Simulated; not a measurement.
# Random alloy of the diamond Si-Ge line, x = 0.375 (64 atoms): cheaper and dearer calculations compared, part 2 of 2

One fixed geometry of random alloy of the diamond Si-Ge line, x = 0.375 (64 atoms) is solved on a ladder of settings. A setting counts as converged where the r.m.s. difference of forces stays under 1 % of the r.m.s. force.

Kohn-Sham DFT, PBE, PAW (set soft_2), plane waves.

The cell: 24 Ge and 40 Si. The host structure and its lattice constant were typed by rule, without a check against the phase diagram. Only the Γ point is sampled in the main run, in a cell whose shortest periodic width is 11 Å.

So far. Step 8 (Cutoff 600 eV): Forces differ from the reference by 0.061 meV/Å r.m.s., 0.016 % of their size, well within a tolerance of 1 %; the energy by -0.55 meV/atom. Step 9 (Other settings): Forces differ from the reference by 5.1 meV/Å r.m.s., 1.3 % of their size; the gap by +0.0073 eV. It took 69 s and 10 cycles; the reference's time can't be set against it, since the two runs asked for unlike analyses.

## (11) What the reference run shows

With the settings judged, the reference run is read for its physics.

Length of the force by element:

| element | coordination | atoms | mean length of the force (eV/Å) | spread | least | most |
| --- | --- | --- | --- | --- | --- | --- |
| Ge | all | 24 | 0.666 | 0.371 | 0.120 | 1.67 |
| Si | all | 40 | 0.551 | 0.210 | 0.145 | 1.09 |

Intrinsic-atomic-orbital charges by element:

| element | coordination | atoms | mean charge (e) | spread | least | most |
| --- | --- | --- | --- | --- | --- | --- |
| Ge | all | 24 | -0.0516 | 0.0231 | -0.0874 | 0.0156 |
| Si | all | 40 | 0.031 | 0.0211 | -0.0079 | 0.0857 |

Charge against the make-up of the first shell:

| Si neighbours of Ge | atoms | mean charge (e) |
| --- | --- | --- |
| 0 | 1 | 0.016 |
| 1 | 2 | -0.015 |
| 2 | 4 | -0.034 |
| 3 | 14 | -0.06 |
| 4 | 3 | -0.084 |

States in the cell by windows of 1 eV, zero at the Fermi level; the larger projections on atomic orbitals stand beside the total:

| from (eV) | to (eV) | total | Si p | Ge p | Si s | Ge s |
| --- | --- | --- | --- | --- | --- | --- |
| -18 | -13 | 0.0 | 0.0 | 0.0 | 0.0 | 0.0 |
| -13 | -12 | 2.0 | 0.0 | 0.0 | 1.0 | 1.0 |
| -12 | -11 | 10.5 | 1.6 | 1.1 | 3.3 | 4.5 |
| -11 | -10 | 22.9 | 3.8 | 2.4 | 7.9 | 8.7 |
| -10 | -9 | 10.7 | 1.6 | 1.1 | 6.5 | 1.4 |
| -9 | -8 | 21.6 | 4.9 | 3.0 | 6.8 | 6.8 |
| -8 | -7 | 21.2 | 6.1 | 3.9 | 9.2 | 1.9 |
| -7 | -6 | 5.8 | 2.0 | 1.1 | 1.2 | 1.4 |
| -6 | -5 | 19.3 | 6.1 | 3.9 | 6.9 | 2.3 |
| -5 | -4 | 7.0 | 2.5 | 1.2 | 1.9 | 1.4 |
| -4 | -3 | 54.7 | 31.3 | 18.7 | 3.2 | 1.0 |
| -3 | -2 | 18.8 | 12.0 | 6.7 | 0.0 | 0.0 |
| -2 | -1 | 55.5 | 34.2 | 20.8 | 0.0 | 0.0 |
| -1 | 0 | 5.1 | 2.9 | 2.0 | 0.0 | 0.0 |
| 0 | 1 | 24.0 | 8.7 | 4.0 | 5.0 | 3.9 |
| 1 | 2 | 12.7 | 4.4 | 2.4 | 3.5 | 1.6 |
| 2 | 3 | 37.5 | 15.2 | 8.2 | 5.3 | 2.8 |
| 3 | 4 | 18.7 | 8.9 | 4.7 | 0.6 | 0.2 |

The curve was stored every 0.100 eV, coarse against its broadening of 0.08 eV, so these counts are rough.

With fixed occupations the program's Fermi level is the highest filled level.

Between -25 and -18 eV lie 240 more states.

The levels nearest the highest filled one (over half full), pooled over k-points and spins:

| level less the highest filled one (eV) | occupation |
| --- | --- |
| -1.24 | 2 |
| -1.23 | 2 |
| -1.22 | 2 |
| -0.0682 | 2 |
| -0.0628 | 2 |
| 0 | 2 |
| 0.532 | 0 |
| 0.662 | 0 |
| 0.680 | 0 |
| 0.692 | 0 |
| 0.717 | 0 |
| 0.761 | 0 |

Valence density in the ac plane at fractional y = 0.000, with atoms of Ge and Si within 0.2 Å of it. It is the smooth field of the valence electrons, not physical close to the nuclei.

Ten steps, logarithmic in the rise over the least value, from '_' (0 e/Å³) to '@' (35 e/Å³), each cell a mean:
```
%%**::..________________......__......__________________..--**
--::....__________________............__________________....::
....________________________________________________________..
__________............____________________..........__________
__________..--++++::..__________________..............________
__________::++@@@@++..__________________....______....________
__________..==####==..__________________......__......________
__________....::::....__________________..............________
______________________________________________________________
......____________________............____________________....
........________________....--++==::..__________________......
__......________________..::**@@%%==..__________________....__
__......________________..::++%%##--..__________________......
........__________________....::::....__________________......
______________________________________________________________
__________............____________________..........__________
__________............__________________..............________
__________....____....__________________......____....________
__________............__________________......__......________
__________............__________________..............________
______________________________________________....____________
......____________________..........______________________....
++--....__________________............__________________..::==
@@##::..________________......____....__________________..--%%
```
Columns run along a (11.2 Å), rows up along c (11.2 Å). Atoms in or near the plane, at fractional coordinates: Ge at (0.00, 0.00), Si at (0.25, 0.25), Si at (0.00, 0.50), Ge at (0.25, 0.75), Si at (0.50, 0.00), Si at (0.75, 0.25), Ge at (0.50, 0.50), Si at (0.75, 0.75).

Electrostatic potential energy in the ac plane at fractional y = 0.000, with atoms of Ge and Si within 0.2 Å of it. With pseudopotentials it is smooth inside the atoms' cores, unlike the true potential.

Values in eV, 13 rows by 16 columns, each cell a mean:
```
-23  -2   8  10  10   9   5 -21 -28   0   9  10  10   9   5 -16
  6   7   7   7   6   8   8   7   7   8   8   7   7   8   8   7
 10   9   4 -18 -22   0   9  10  10   9   4 -21 -27   1   9  10
 10   9   3 -23 -27  -2   9  10  10   9   3 -30 -36  -2   9  10
  9   8   7   4   3   7   8   8   8   8   7   4   4   7   8   9
-15   3   9  10  10   9   6  -9 -13   3   8   9  10   9   6  -9
-43  -6   9  10  10  10   2 -26 -32  -5   9  10  10  10   3 -34
 -5   5   8   9   9   9   7  -1  -3   6   8   9   9   9   7  -1
  9   9   7  -2  -5   6   8   9   9   9   7   0  -3   6   9   9
 10  10   3 -35 -42  -5   9  10  10   9   3 -34 -42  -4   9  10
 10   9   6  -9 -14   4   9  10  10   9   6 -12 -17   3   9  10
  3   7   8   9   9   8   8   5   4   7   8   8   8   8   8   4
-29  -4   9  10  10   9   4 -29 -36  -2   9  10  10   9   4 -21
```
Columns run along a (11.2 Å; values clipped at the 3rd and 97th percentile), rows up along c (11.2 Å). Atoms in or near the plane, at fractional coordinates: Ge at (0.00, 0.00), Si at (0.25, 0.25), Si at (0.00, 0.50), Ge at (0.25, 0.75), Si at (0.50, 0.00), Si at (0.75, 0.25), Ge at (0.50, 0.50), Si at (0.75, 0.75).

Mean intrinsic-atomic-orbital charges: Ge -0.05, Si +0.03 e. Charges this small depend on the projection, at times even in sign. The charge on Ge changes by -0.024 e for each Si neighbour that takes the place of another kind, on average. The largest share in the top eV of filled states is Si p (59 % of the projected weight), and in the lowest eV of empty states Si p (40 % of the projected weight).

## (12) Local order

These statistics describe the geometry on which the runs were made.

Density 3.43 g/cm³, 21.70 Å³ an atom.

g(r), total and by pair (bins of 0.1 Å):

| r (Å) | total | Si-Si | Si-Ge | Ge-Ge |
| --- | --- | --- | --- | --- |
| 2.25 | 0.00 | 0.00 | 0.00 | 0.00 |
| 2.35 | 3.36 | 3.93 | 2.86 | 3.43 |
| 2.45 | 8.49 | 7.48 | 9.75 | 7.12 |
| 2.55 | 0.00 | 0.00 | 0.00 | 0.00 |
| 2.65 | 0.00 | 0.00 | 0.00 | 0.00 |
| 2.75 | 0.00 | 0.00 | 0.00 | 0.00 |
| 2.85 | 0.00 | 0.00 | 0.00 | 0.00 |
| 2.95 | 0.00 | 0.00 | 0.00 | 0.00 |
| 3.05 | 0.00 | 0.00 | 0.00 | 0.00 |
| 3.15 | 0.00 | 0.00 | 0.00 | 0.00 |
| 3.25 | 0.00 | 0.00 | 0.00 | 0.00 |
| 3.35 | 0.00 | 0.00 | 0.00 | 0.00 |
| 3.45 | 0.00 | 0.00 | 0.00 | 0.00 |
| 3.55 | 0.00 | 0.00 | 0.00 | 0.00 |
| 3.65 | 0.00 | 0.00 | 0.00 | 0.00 |
| 3.75 | 0.00 | 0.00 | 0.00 | 0.00 |
| 3.85 | 0.43 | 0.46 | 0.38 | 0.51 |
| 3.95 | 12.60 | 12.40 | 12.90 | 12.60 |
| 4.05 | 0.23 | 0.34 | 0.21 | 0.00 |
| 4.15 | 0.00 | 0.00 | 0.00 | 0.00 |
| 4.25 | 0.00 | 0.00 | 0.00 | 0.00 |
| 4.35 | 0.00 | 0.00 | 0.00 | 0.00 |
| 4.45 | 0.00 | 0.00 | 0.00 | 0.00 |
| 4.55 | 1.55 | 1.39 | 1.59 | 1.83 |
| 4.65 | 8.09 | 8.36 | 7.83 | 8.20 |
| 4.75 | 0.05 | 0.06 | 0.05 | 0.00 |
| 4.85 | 0.00 | 0.00 | 0.00 | 0.00 |
| 4.95 | 0.00 | 0.00 | 0.00 | 0.00 |
| 5.05 | 0.00 | 0.00 | 0.00 | 0.00 |
| 5.15 | 0.00 | 0.00 | 0.00 | 0.00 |
| 5.25 | 0.00 | 0.00 | 0.00 | 0.00 |
| 5.35 | 0.00 | 0.00 | 0.00 | 0.00 |
| 5.45 | 0.02 | 0.00 | 0.04 | 0.00 |
| 5.55 | 2.66 | 2.59 | 2.71 | 2.72 |
| 5.65 | 0.65 | 0.70 | 0.65 | 0.48 |
| 5.75 | 0.00 | 0.00 | 0.00 | 0.00 |
| 5.85 | 0.00 | 0.00 | 0.00 | 0.00 |
| 5.95 | 0.02 | 0.00 | 0.03 | 0.00 |
| 6.05 | 4.53 | 4.23 | 4.88 | 4.18 |
| 6.15 | 1.06 | 1.18 | 1.01 | 0.92 |
| 6.25 | 0.00 | 0.00 | 0.00 | 0.00 |
| 6.35 | 0.00 | 0.00 | 0.00 | 0.00 |
| 6.45 | 0.00 | 0.00 | 0.00 | 0.00 |
| 6.55 | 0.00 | 0.00 | 0.00 | 0.00 |

Bonds by pair of elements; cutoffs follow the first minimum of g(r), held within bounds set by covalent radii, and pairs that aren't listed don't count as bonded:

| pair A-B | cutoff (Å) | bonds | mean length (Å) | spread (Å) | shortest (Å) | B about A | A about B |
| --- | --- | --- | --- | --- | --- | --- | --- |
| Si-Si | 2.83 | 48 | 2.41 | 0.027 | 2.35 | 2.4 | 2.4 |
| Si-Ge | 2.83 | 64 | 2.42 | 0.023 | 2.37 | 1.6 | 2.67 |
| Ge-Ge | 2.83 | 16 | 2.41 | 0.036 | 2.32 | 1.33 | 1.33 |

How many atoms have how many bonded neighbours:

| element | mean | 4 |
| --- | --- | --- |
| Ge | 4 | 24 |
| Si | 4 | 40 |

Bond angles, per cent of each kind in bins of 5°:

| angle (°) | Ge-Si-Si | Si-Si-Si | Ge-Ge-Si | Si-Ge-Si | Ge-Si-Ge |
| --- | --- | --- | --- | --- | --- |
| 105–110 | 72.9 | 74.1 | 59.4 | 76.6 | 70.3 |
| 110–115 | 27.1 | 25.9 | 40.6 | 23.4 | 29.7 |

Bond angles (no mean is given where the spread exceeds 20°):

| angle | count | mean (°) | spread (°) |
| --- | --- | --- | --- |
| Ge-Si-Si | 118 | 109 | 0.9 |
| Si-Si-Si | 85 | 110 | 1 |
| Ge-Ge-Si | 64 | 110 | 1.1 |
| Si-Ge-Si | 64 | 109 | 0.9 |
| Ge-Si-Ge | 37 | 110 | 0.9 |

Rings of the network by King's shortest-path rule, up to 12 atoms, one path for each pair of neighbours; H, halogens, alkali and alkaline-earth atoms are left out, and the last column divides by all other atoms, bonded or not:

| ring size (atoms) | rings | per network atom |
| --- | --- | --- |
| 6 | 128 | 2 |

For some of the pairs, g(r) has its first main peak near 2.41 Å (Si-Si), 2.42 Å (Si-Ge) and 2.41 Å (Ge-Ge). By these cutoffs all Ge atoms have 4 and all Si atoms have 4 bonded neighbours. The Ge-Si-Si angle averages 109° with a spread of 0.9°. All rings counted have 6 atoms.

Local excerpt of 10 atoms (numbers count through the whole input) about Ge24, which bears the longest force; x, y, z are measured from there.

| atom | x | y | z | distance (Å) | bonds | intrinsic-atomic-orbital charge (e) | Fx | Fy | Fz (eV/Å) |
| --- | --- | --- | --- | --- | --- | --- | --- | --- | --- |
| Ge24 | 0.00 | 0.00 | 0.00 | 0.00 | 4 | -0.06 | 1.03 | 0.86 | 0.99 |
| Ge23 | -1.34 | -1.34 | -1.34 | 2.32 | 4 | -0.04 | -0.67 | -1.25 | -0.70 |
| Si5 | -1.37 | 1.42 | 1.43 | 2.43 | 4 | 0.02 | -0.39 | 0.40 | -0.31 |
| Si33 | 1.42 | 1.42 | -1.40 | 2.45 | 4 | 0.03 | 0.00 | -0.04 | -0.20 |
| Si51 | 1.42 | -1.41 | 1.43 | 2.46 | 4 | 0.04 | 0.17 | 0.65 | 0.28 |
| Si30 | 0.04 | -2.76 | -2.76 | 3.90 | 4 | 0.04 | -0.18 | -0.50 | -0.01 |
| Ge28 | -2.77 | 0.03 | -2.77 | 3.91 | 4 | 0.02 | 0.26 | -0.37 | 0.05 |
| Si22 | 0.02 | -2.75 | 2.80 | 3.92 | 4 | 0.02 | 0.43 | -0.69 | 0.00 |
| Si18 | -2.77 | -2.78 | 0.00 | 3.93 | 4 | 0.06 | 0.33 | 0.29 | 0.40 |
| Si20 | -2.74 | 0.03 | 2.82 | 3.93 | 4 | 0.04 | -0.10 | 0.31 | -0.09 |

The column of bonds counts only the pairs Si-Si within 2.83 Å, Si-Ge within 2.83 Å, Ge-Ge within 2.83 Å; other neighbours, such as metal atoms beside each other in a compound, aren't counted, and periodic images can show an atom twice.

## (13) What came out

| Item | Value |
| --- | --- |
| free energy per atom | -2007.8552 eV/atom |
| density | 3.428 g/cm³ |
| pressure | 0.09266 GPa |
| r.m.s. force component | 0.3808 eV/Å |
| gap (highest filled to lowest empty level) | 0.5321 eV |
| wall time of the 8 DFT runs | 15 min |

Tightening the reference moves its forces by 0.016 % with a cutoff of 600 eV and 2.7 % with the k-mesh 2×2×2, so it isn't converged in k-sampling. Of the other numerical variants, cutoff 350 eV (0.14 %) stays within 1 % of the reference. Among the changes of functional, dispersion, potentials or spin set against this reference that can be judged, functional HSE06 moves the forces most, by 24 meV/Å r.m.s. (6.3 %). Left aside here: crystal.symmetry.detect = false, hamiltonian.pseudopotentials.kind = "paw" and hamiltonian.pseudopotentials.source = "jth" (5.1 meV/Å). The gap changes by +0.63 eV with HSE06.

The highest filled and lowest empty levels differ by 0.532 eV (at Γ alone); a semilocal functional tends to put such gaps too low. With the cutoffs above, all Ge atoms have 4 and all Si atoms have 4 bonded neighbours.

Caveats: The geometry was built by rule, was displaced at random and isn't relaxed at this level: its force components are 0.38 eV/Å r.m.s.

Measured cost of this study's runs, whether or not they are used above (SCF and DOS, Si5Ge3, 64 atoms), all on 4 threads of Arm Neoverse V2, shared host:

| level | k-mesh | cutoff | runs | wall time |
| --- | --- | --- | --- | --- |
| PBE | 1×1×1 | 420 eV | 1 | 19 s |
| PBE | 2×2×2 | 420 eV | 1 | 2.8 min |
| HSE06 | 1×1×1 | 420 eV | 2 | 4.6 to 4.7 min each |
| PBE | 1×1×1 | 1080 eV | 2 | 69 to 72 s each |
| PBE | 1×1×1 | 350 eV | 1 | 14 s |
| PBE | 1×1×1 | 600 eV | 1 | 26 s |

[Logs are printed without paths, hosts, clocks, repeated set-up lines and the standing remarks that a program may print on its own settings, such as how far it seeks lower states.]

[Hosts, paths, dates, database ids (printed as entryN), source tags and the programs' standing remarks are cut or masked in the printed files.]
